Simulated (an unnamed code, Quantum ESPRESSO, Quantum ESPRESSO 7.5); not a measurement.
# The work function of Al(111), 5 layers, one monolayer of Li on top sites, level by level

Aim: the work function of each face of Al(111), 5 layers, one monolayer of Li on top sites, and how it moves with functional, pseudopotentials and boundary condition.

Main program and level: Quantum ESPRESSO 7.5; plane-wave DFT, PBE, GBRV ultrasoft pseudopotentials (geometry and cross-check by the unnamed code with PAW datasets; geometry under PBE).

### Step 1. Starting point

The cell holds 6 atoms: 5 Al and 1 Li. Cell: a = 2.864 Å, b = 2.864 Å, c = 28.353 Å, α = 90.0°, β = 90.0°, γ = 60.0°. It derives from Al. Vacuum lies along c.

### Step 2. Relaxation with the unnamed code

The geometry comes first, from a plane-wave PAW code, so that the later runs on this slab share one structure.

Input file input.yaml:

```yaml
crystal:
  lattice:
    - [2.8637824638, 0.0, 0.0]
    - [1.4318912319, 2.4801083646, 0.0]
    - [0.0, 0.0, 28.3530743609]
  atoms:
    - { symbol: Al, position: [0.6666666667, 0.6666666667, 0.2927372141] }
    - { symbol: Al, position: [0.0, 0.0, 0.3752068807] }
    - { symbol: Al, position: [0.3333333333, 0.3333333333, 0.4576765474] }
    - { symbol: Al, position: [0.6666666667, 0.6666666667, 0.540146214] }
    - { symbol: Al, position: [0.0, 0.0, 0.6226158806] }
    - { symbol: Li, position: [0.0, 0.0, 0.7104370448] }
kpoints:
  mp_grid: { grid: [12, 12, 1] }
hamiltonian:
  xc: pbe
scf:
  occupations: { method: fermi_dirac, width: 0.1 }
  convergence: { dr2_threshold: 1.0e-08 }
efield:
  axis: 3
  dipole_correction: true
  ramp_position: 0.97
  ramp_width: 0.04
relax:
  f_tol: 0.01
  constraints: [{ sites: [0, 1, 2] }]
output:
  write_potential: true
  write_density: true
  volumetric_format: npy
```

Launch:

```console
$ dft run input.yaml --threads 2 --pin off --max-ram 4096MiB --backend cpu --events-out ev --progress --plain --runs-dir out
```

Numbers of over 12 decimals in the logs are rounded to 6 here.

What it wrote:

```text
Engine: dft, x86_64-unknown-linux-gnu
Pseudopotentials: kind: paw
Pseudopotential: Al, paw, valence charge 3, recommended cutoff 420 eV (normal), Al.paw
Pseudopotential: Li, paw, valence charge 3, recommended cutoff 420 eV (normal), Li.paw
Functional definition: PBE
  parameter kappa = 0.804
  parameter beta = 0.066725
  exchange = pbe_x(kappa = kappa, mu = beta*pi^2/3)
  correlation = pbe_c(beta = beta)
Crystal: 6 atoms, lattice volume = 201.377 Å³
Basis set: ecut = 420 eV, 3959 PW (Γ), exchange–correlation on 40×40×384 points (8 copies of the dense FFT grid, shifted against one another)
Bands: 15, of which v1, the nominal top of the filled ones, is band 9 counted from 1 (8 counted from 0)
Symmetry: 6 space group operations
Space group: P3m1 (ITA 156), of the structure as read, at distance tolerance 5.9e-5 Å
k-points: 19 of 144 (time reversal used)
Non-local potential: Al, projectors of the file, l = 0: 2, l = 1: 2, l = 2: 1
Non-local potential: Li, projectors of the file, l = 0: 3, l = 1: 2, l = 2: 1
PAW form: soft (Blöchl's): semilocal exchange-correlation on the pseudo side does not see the compensation charge
PAW one-centre angular grid: Al, 110 points (default); XC on 64 Gauss nodes
PAW one-centre angular grid: Li, 110 points (default); XC on 64 Gauss nodes
Initial density: superposition of atomic densities (neutral atoms: chi_scale 0, normalization atom), corrected by the library's trained network
Initial wavefunctions: pseudopotential atomic-orbital guess
Functional: x = pbe(κ = 0.804, μ = 0.219515), c = pbe(β = 0.066725)
SCF iter   1: F=—  HF=-2891.345171 eV  |F-HF|=—  |Δ(HF+E_count)|=         —  Δρ=1.98e-3  dr2=5.77e-1  ethr=1.77e-3  p=0.033 e·Å  D=2.97e-2 V/Å  ΔV_dip=-0.84 eV  dr2_dipole=5.68e-1  V_vac-E_F(+/−)=3.20/4.04 eV  ⟨swp⟩=9.8  Hψ=2274  notcnv=0
efield: sawtooth ramp at fractional position 0.9700 (set: `efield.ramp_position`, or a place that a band, a saddle search or an elastic batch's reference lends), width 0.0400; the density the first Hamiltonian is built on has a dipole p = 0.033 e·Å; the dipole correction subtracts the counter field D = 2.97e-2 V/Å, which shifts the + side's vacuum level by -0.84 eV against the − side's; the planar-averaged density in the ramp window peaks in size at 7.5e-5 e/Å³
preconditioner: auto → LDOS  [metal: Δε(μ)=0.060 eV  Ē_g=6.385 eV  σ=0.100 eV  W_gap=0.15  n_scr=16 (ndim 8)  ℏωp=10.5 eV  f_vac=0.416  D(μ)=2.63/eV (n_scr^D=12)  β→1.0]
SCF iter   2: F=—  HF=-2891.328929 eV  |F-HF|=—  |Δ(HF+E_count)|=   1.62e-2  Δρ=6.55e-4  dr2=2.48e-3  ethr=1.77e-3  p=0.009 e·Å  D=8.53e-3 V/Å  ΔV_dip=-0.24 eV  dr2_dipole=2.23e-4  V_vac-E_F(+/−)=3.81/4.05 eV  ⟨swp⟩=1.3  Hψ=459  notcnv=0  defer=3
SCF iter   3: F=—  HF=-2891.329450 eV  |F-HF|=—  |Δ(HF+E_count)|=   5.21e-4  Δρ=2.19e-4  dr2=4.37e-4  ethr=1.38e-5  p=0.009 e·Å  D=7.83e-3 V/Å  ΔV_dip=-0.22 eV  dr2_dipole=1.50e-4  V_vac-E_F(+/−)=3.85/4.07 eV  ⟨swp⟩=2.5  Hψ=490  notcnv=0  defer=4
SCF iter   4: F=—  HF=-2891.329460 eV  |F-HF|=—  |Δ(HF+E_count)|=   1.03e-5  Δρ=5.95e-5  dr2=3.27e-5  ethr=2.43e-6  p=0.007 e·Å  D=6.54e-3 V/Å  ΔV_dip=-0.19 eV  dr2_dipole=8.72e-8  V_vac-E_F(+/−)=3.88/4.06 eV  ⟨swp⟩=2.3  Hψ=412  notcnv=0  defer=4
SCF iter   5: F=—  HF=-2891.329474 eV  |F-HF|=—  |Δ(HF+E_count)|=   1.38e-5  Δρ=2.40e-5  dr2=6.56e-6  ethr=1.82e-7  p=0.007 e·Å  D=5.93e-3 V/Å  ΔV_dip=-0.17 eV  dr2_dipole=5.35e-7  V_vac-E_F(+/−)=3.90/4.07 eV  ⟨swp⟩=2.3  Hψ=442  notcnv=0  defer=4
SCF iter   6: F=—  HF=-2891.329487 eV  |F-HF|=—  |Δ(HF+E_count)|=   1.32e-5  Δρ=4.97e-6  dr2=1.98e-7  ethr=3.64e-8  p=0.006 e·Å  D=5.75e-3 V/Å  ΔV_dip=-0.16 eV  dr2_dipole=3.66e-8  V_vac-E_F(+/−)=3.90/4.07 eV  ⟨swp⟩=2.3  Hψ=391  notcnv=0  defer=4
SCF iter   7: F=-2891.329488 eV  HF=-2891.329488 eV  |F-HF|=5.64e-9  |Δ(HF+E_count)|=   1.15e-7  Δρ=1.19e-6  dr2=9.70e-9  ethr=5.56e-11  p=0.006 e·Å  D=5.73e-3 V/Å  ΔV_dip=-0.16 eV  dr2_dipole=3.48e-10  V_vac-E_F(+/−)=3.90/4.07 eV  ⟨swp⟩=8.1  Hψ=2017  notcnv=0
SCF 1 converged in 7 iterations: F = -2891.329488 eV  dr2 = 9.70e-9
  greatest PAW one-centre occupation: 1.000 electrons in one spin orbital (limit 2), on the Li atom at site 5 (counted from 0), in its partial waves of l = 0
relax step   1: F+E_penalty+E_count = -2891.32948756 eV  Δ(F+E_penalty+E_count) = +0.000e0 eV  max|allowed force component| = 5.426e-1 eV/Å  Δτ_max = 0.0000 Å  (7 SCF iters, accepted)
Initial density: handed on by an earlier stage of this run
Initial wavefunctions: those handed on with the density
iter 1 solved again at ethr=1.42e-3 eV; its pass at ethr=3.10e-3 eV (dr2=2.55e-1 eV) is discarded
SCF iter   1: F=—  HF=-2891.407093 eV  |F-HF|=—  |Δ(HF+E_count)|=         —  Δρ=2.56e-3  dr2=1.81e-1  ethr=1.42e-3  p=0.006 e·Å  D=5.73e-3 V/Å  ΔV_dip=-0.16 eV  dr2_dipole=1.91e-2  V_vac-E_F(+/−)=3.88/4.04 eV  ⟨swp⟩=1.1  Hψ=1486  notcnv=0  defer=3
efield: sawtooth ramp at fractional position 0.9700 (set: `efield.ramp_position`, or a place that a band, a saddle search or an elastic batch's reference lends), width 0.0400; the density the first Hamiltonian is built on has a dipole p = 0.006 e·Å; the dipole correction subtracts the counter field D = 5.73e-3 V/Å, which shifts the + side's vacuum level by -0.16 eV against the − side's; the planar-averaged density in the ramp window peaks in size at 1.7e-6 e/Å³
preconditioner: auto → LDOS  [metal: Δε(μ)=0.020 eV  Ē_g=6.392 eV  σ=0.100 eV  W_gap=0.05  n_scr=16 (ndim 8)  ℏωp=10.5 eV  f_vac=0.403  D(μ)=2.51/eV (n_scr^D=12)  β→1.0]
SCF iter   2: F=—  HF=-2891.387184 eV  |F-HF|=—  |Δ(HF+E_count)|=   1.99e-2  Δρ=1.32e-3  dr2=1.59e-2  ethr=1.00e-3  p=0.004 e·Å  D=3.21e-3 V/Å  ΔV_dip=-0.09 eV  dr2_dipole=9.13e-4  V_vac-E_F(+/−)=3.97/4.06 eV  ⟨swp⟩=2.2  Hψ=412  notcnv=0  defer=3
SCF iter   3: F=—  HF=-2891.387294 eV  |F-HF|=—  |Δ(HF+E_count)|=   1.09e-4  Δρ=2.62e-4  dr2=5.42e-4  ethr=8.81e-5  p=0.005 e·Å  D=4.67e-3 V/Å  ΔV_dip=-0.13 eV  dr2_dipole=3.42e-6  V_vac-E_F(+/−)=3.92/4.05 eV  ⟨swp⟩=2.2  Hψ=426  notcnv=0  defer=3
SCF iter   4: F=—  HF=-2891.387223 eV  |F-HF|=—  |Δ(HF+E_count)|=   7.07e-5  Δρ=7.92e-5  dr2=3.86e-5  ethr=3.01e-6  p=0.006 e·Å  D=5.11e-3 V/Å  ΔV_dip=-0.14 eV  dr2_dipole=5.58e-6  V_vac-E_F(+/−)=3.91/4.05 eV  ⟨swp⟩=2.6  Hψ=490  notcnv=0  defer=3
SCF iter   5: F=—  HF=-2891.387225 eV  |F-HF|=—  |Δ(HF+E_count)|=   1.83e-6  Δρ=2.37e-5  dr2=4.62e-6  ethr=2.14e-7  p=0.006 e·Å  D=5.35e-3 V/Å  ΔV_dip=-0.15 eV  dr2_dipole=6.43e-9  V_vac-E_F(+/−)=3.90/4.05 eV  ⟨swp⟩=2.5  Hψ=443  notcnv=0  defer=3
SCF iter   6: F=—  HF=-2891.387235 eV  |F-HF|=—  |Δ(HF+E_count)|=   9.98e-6  Δρ=5.55e-6  dr2=2.30e-7  ethr=2.56e-8  p=0.006 e·Å  D=5.44e-3 V/Å  ΔV_dip=-0.15 eV  dr2_dipole=2.48e-8  V_vac-E_F(+/−)=3.90/4.05 eV  ⟨swp⟩=2.5  Hψ=421  notcnv=0  defer=3
SCF iter   7: F=—  HF=-2891.387235 eV  |F-HF|=—  |Δ(HF+E_count)|=   5.90e-8  Δρ=2.32e-6  dr2=4.21e-8  ethr=1.28e-9  p=0.006 e·Å  D=5.48e-3 V/Å  ΔV_dip=-0.16 eV  dr2_dipole=7.86e-13  V_vac-E_F(+/−)=3.90/4.05 eV  ⟨swp⟩=2.4  Hψ=429  notcnv=0  defer=3
SCF iter   8: F=-2891.387235 eV  HF=-2891.387235 eV  |F-HF|=1.53e-9  |Δ(HF+E_count)|=   1.68e-8  Δρ=5.68e-7  dr2=4.40e-9  ethr=5.56e-11  p=0.006 e·Å  D=5.51e-3 V/Å  ΔV_dip=-0.16 eV  dr2_dipole=1.54e-9  V_vac-E_F(+/−)=3.90/4.05 eV  ⟨swp⟩=9.2  Hψ=1738  notcnv=0
SCF 2 converged in 8 iterations: F = -2891.387235 eV  dr2 = 4.40e-9
relax step   2: F+E_penalty+E_count = -2891.38723498 eV  Δ(F+E_penalty+E_count) = -5.775e-2 eV  max|allowed force component| = 5.600e-2 eV/Å  Δτ_max = 0.1714 Å  (8 SCF iters, accepted)
SCF iter   1: F=—  HF=-2891.389425 eV  |F-HF|=—  |Δ(HF+E_count)|=         —  Δρ=5.94e-4  dr2=1.22e-2  ethr=1.12e-3  p=0.006 e·Å  D=5.51e-3 V/Å  ΔV_dip=-0.16 eV  dr2_dipole=1.71e-3  V_vac-E_F(+/−)=3.89/4.04 eV  ⟨swp⟩=2.5  Hψ=757  notcnv=0  defer=4
efield: sawtooth ramp at fractional position 0.9700 (set: `efield.ramp_position`, or a place that a band, a saddle search or an elastic batch's reference lends), width 0.0400; the density the first Hamiltonian is built on has a dipole p = 0.006 e·Å; the dipole correction subtracts the counter field D = 5.51e-3 V/Å, which shifts the + side's vacuum level by -0.16 eV against the − side's; the planar-averaged density in the ramp window peaks in size at 1.5e-6 e/Å³
preconditioner: auto → LDOS  [metal: Δε(μ)=0.027 eV  Ē_g=6.381 eV  σ=0.100 eV  W_gap=0.07  n_scr=16 (ndim 8)  ℏωp=10.5 eV  f_vac=0.402  D(μ)=2.55/eV (n_scr^D=12)  β→1.0]
SCF iter   2: F=—  HF=-2891.388611 eV  |F-HF|=—  |Δ(HF+E_count)|=   8.14e-4  Δρ=2.84e-4  dr2=3.23e-3  ethr=6.80e-5  p=0.006 e·Å  D=5.32e-3 V/Å  ΔV_dip=-0.15 eV  dr2_dipole=1.60e-3  V_vac-E_F(+/−)=3.90/4.05 eV  ⟨swp⟩=1.6  Hψ=472  notcnv=0  defer=3
SCF iter   3: F=—  HF=-2891.388535 eV  |F-HF|=—  |Δ(HF+E_count)|=   7.60e-5  Δρ=6.56e-5  dr2=1.09e-4  ethr=1.80e-5  p=0.006 e·Å  D=5.34e-3 V/Å  ΔV_dip=-0.15 eV  dr2_dipole=5.71e-5  V_vac-E_F(+/−)=3.90/4.05 eV  ⟨swp⟩=2.2  Hψ=388  notcnv=0  defer=3
SCF iter   4: F=—  HF=-2891.388530 eV  |F-HF|=—  |Δ(HF+E_count)|=   4.81e-6  Δρ=2.55e-5  dr2=6.78e-6  ethr=6.03e-7  p=0.006 e·Å  D=5.40e-3 V/Å  ΔV_dip=-0.15 eV  dr2_dipole=2.52e-6  V_vac-E_F(+/−)=3.90/4.05 eV  ⟨swp⟩=1.8  Hψ=380  notcnv=0  defer=3
SCF iter   5: F=—  HF=-2891.388556 eV  |F-HF|=—  |Δ(HF+E_count)|=   2.59e-5  Δρ=5.29e-6  dr2=2.16e-7  ethr=3.77e-8  p=0.006 e·Å  D=5.46e-3 V/Å  ΔV_dip=-0.15 eV  dr2_dipole=1.22e-7  V_vac-E_F(+/−)=3.89/4.05 eV  ⟨swp⟩=2.3  Hψ=436  notcnv=0  defer=3
SCF iter   6: F=—  HF=-2891.388556 eV  |F-HF|=—  |Δ(HF+E_count)|=   1.12e-7  Δρ=1.77e-6  dr2=5.14e-8  ethr=1.20e-9  p=0.006 e·Å  D=5.51e-3 V/Å  ΔV_dip=-0.16 eV  dr2_dipole=1.81e-8  V_vac-E_F(+/−)=3.89/4.05 eV  ⟨swp⟩=2.4  Hψ=436  notcnv=0  defer=3
SCF iter   7: F=-2891.388556 eV  HF=-2891.388556 eV  |F-HF|=4.79e-9  |Δ(HF+E_count)|=   8.15e-9  Δρ=5.97e-7  dr2=5.32e-9  ethr=5.56e-11  p=0.006 e·Å  D=5.52e-3 V/Å  ΔV_dip=-0.16 eV  dr2_dipole=1.36e-9  V_vac-E_F(+/−)=3.89/4.05 eV  ⟨swp⟩=7.7  Hψ=1846  notcnv=0
SCF 3 converged in 7 iterations: F = -2891.388556 eV  dr2 = 5.32e-9
relax step   3: F+E_penalty+E_count = -2891.38855595 eV  Δ(F+E_penalty+E_count) = -1.321e-3 eV  max|allowed force component| = 7.665e-3 eV/Å  Δτ_max = 0.0585 Å  (7 SCF iters, accepted)
NSCF: frozen V_eff on 19 k-points
the band table was solved once a step of the walk had ended and its energy, with any forces and stress, was formed, with the checks that follow a solve (2505 applications of the Hamiltonian). They found nothing against the state; the energy, forces and stress were not computed again (output.eigenvalues in the input reference)
WARN: The output density's exchange-correlation potential varies sharply where the density is thin. Do not read a vacuum level from v_tot or v_xc, or from such a field of the output density. On a cell that repeats whose density bears no net charge and no dipole along the vacuum's axis use v_es (v_loc + v_h of the components); under efield.dipole_correction with no amplitude use v_es + v_field, which holds any externa [...]
SCF converged after 7 iterations
Free energy (F): -2891.388556 eV
Harris-Foulkes:  -2891.388556 eV  (|F-HF|=4.79e-9)
Internal energy: -2891.305880 eV  (E = F + TS)
E sigma→0 (E₀):  -2891.347218 eV
Entropy (-TS):   -0.082676 eV (-13.779 meV/atom)
Fermi energy:    1.488316 eV
Dipole field:    D = 0.005471 V/Å  (p = 0.006088 e·Å, saw-weighted, corrected)
Work function:   Φ+ = 3.8933 eV   Φ− = 4.0484 eV
Levels:          The Fermi level and band energies are counted from a zero that moves with the ramp; work functions are not
--- Per-component energies (eV) ---
  E_band       = -132.225744
  E_kinetic    = 131.798262
  E_local      = -4893.238612  (includes V_loc(G=0)·N_el)
  E_nonlocal   = 18.745222
  E_hartree    = 2398.194516
  E_xc         = -206.759265
  E_vxc        = -155.099746  (∫ρ·V_xc dr)
  E_paw        = -2357.552902  (= ΣΔE_a)
  E_vpaw       = -30.790245  (= ΣTr[D̂ρ^β])
  E_aug_tail   = 0.000007  (compensation charges beyond the density's cutoff)
  E_efield     = 0.000017  (sawtooth field / dipole correction)
  E_vefield    = -0.030143  (∫n·V_field dr)
  E_ewald      = 2017.506877
  E_smearing   = -0.082676  (= −TS)
  E_closure    = 0.000000  (closes the sum)
  Σ components = -2891.388556   (vs F -2891.388556, Δ=0.00e0)
--- Forces (eV/Å), atoms counted from 1 ---
  atom   1  Al     0.00000000     0.00000000    -0.00369032
  atom   2  Al     0.00000000     0.00000000     0.07512163
  atom   3  Al     0.00000000    -0.00000000    -0.07576317
  atom   4  Al     0.00000000    -0.00000000     0.00016536
  atom   5  Al    -0.00000000    -0.00000000     0.00766482
  atom   6  Li    -0.00000000    -0.00000000    -0.00349358
  max |Σ_I F_I| component: 4.74e-6 eV/Å
--- Band table (eV; the first three rows and the last of 19) ---
  k-point 0: bands = [... 5 lower, -4.2910, -2.4151, -0.5320, 0.5591, 2.3138, 4.1319, 4.9909, 5.7372, ... 2 higher]
  k-point 1: bands = [... 5 lower, -4.1286, -2.2623, -0.3951, 0.7074, 2.4678, 4.2783, 5.1515, 5.8958, ... 2 higher]
  k-point 2: bands = [... 5 lower, -3.6436, -1.8051, 0.0113, 1.1488, 2.9187, 4.6926, 5.6117, 6.2821, ... 2 higher]
  k-point 18: bands = [... 5 lower, -0.9646, -0.9482, -0.1434, -0.1186, 0.3523, 1.1320, 1.9202, 2.1063, ... 2 higher]
--- Relaxed structure (3 steps of the walk, 3 accepted, 0 SCFs on fresh bases) ---
  F+E_penalty+E_count = -2891.38855595 eV   max|allowed force component| = 7.665e-3 eV/Å
  atoms:
    - { symbol: Al, position: [0.666667, 0.666667, 0.292737] }
    - { symbol: Al, position: [0.0, 0.0, 0.375207] }
    - { symbol: Al, position: [0.333333, 0.333333, 0.4576765474] }
    - { symbol: Al, position: [0.666667, 0.666667, 0.539342] }
    - { symbol: Al, position: [0, 0, 0.621342] }
    - { symbol: Li, position: [0, 0, 0.718545] }
```

Elapsed: 6.2 s, on 2 threads of AMD EPYC 7R43, shared host; peak memory 0.45 GiB; 12 s of CPU time.

Relaxation path:

```csv
step,energy less that of the first step (eV),largest force component (eV/Å)
1,0.0000,0.5426
2,-0.0577,0.0560
3,-0.0591,0.0077
```

Forces are held to the 6 operations that the run works with; a distortion that breaks them can't arise in this run.

The atoms that moved most (Å):

```csv
atom,dx,dy,dz,length
Li6,0.000,0.000,0.230,0.230
Al5,0.000,0.000,-0.036,0.036
Al4,0.000,0.000,-0.023,0.023
```

The relaxation lowers the energy by 10 meV an atom. Held were the atoms numbered 1, 2 and 3; the forces quoted are those on the free ones.

Read from the output:

```
free energy                     : -2891.3886 eV
energy at zero smearing         : -2891.3472 eV
smearing term TS                : 0.08268 eV
Fermi energy                    : 1.488 eV
symmetry operations             : 6
work function of the upper face : 3.893 eV
work function of the lower face : 4.048 eV
dipole along the normal         : 0.006088 e·Å
```

(Continued in part 2 of 5.)

[Logs are printed without paths, hosts, clocks, repeated set-up lines and the standing remarks that a program may print on its own settings, such as how far it seeks lower states.]

[Hosts, paths, dates, database ids (printed as entryN), source tags and the programs' standing remarks are cut or masked in the printed files.]

[Maps of the electrostatic potential energy from the unnamed code leave out the sawtooth potential of an applied field or a dipole correction, so their vacuum need not be flat; planar profiles and work functions include it.]
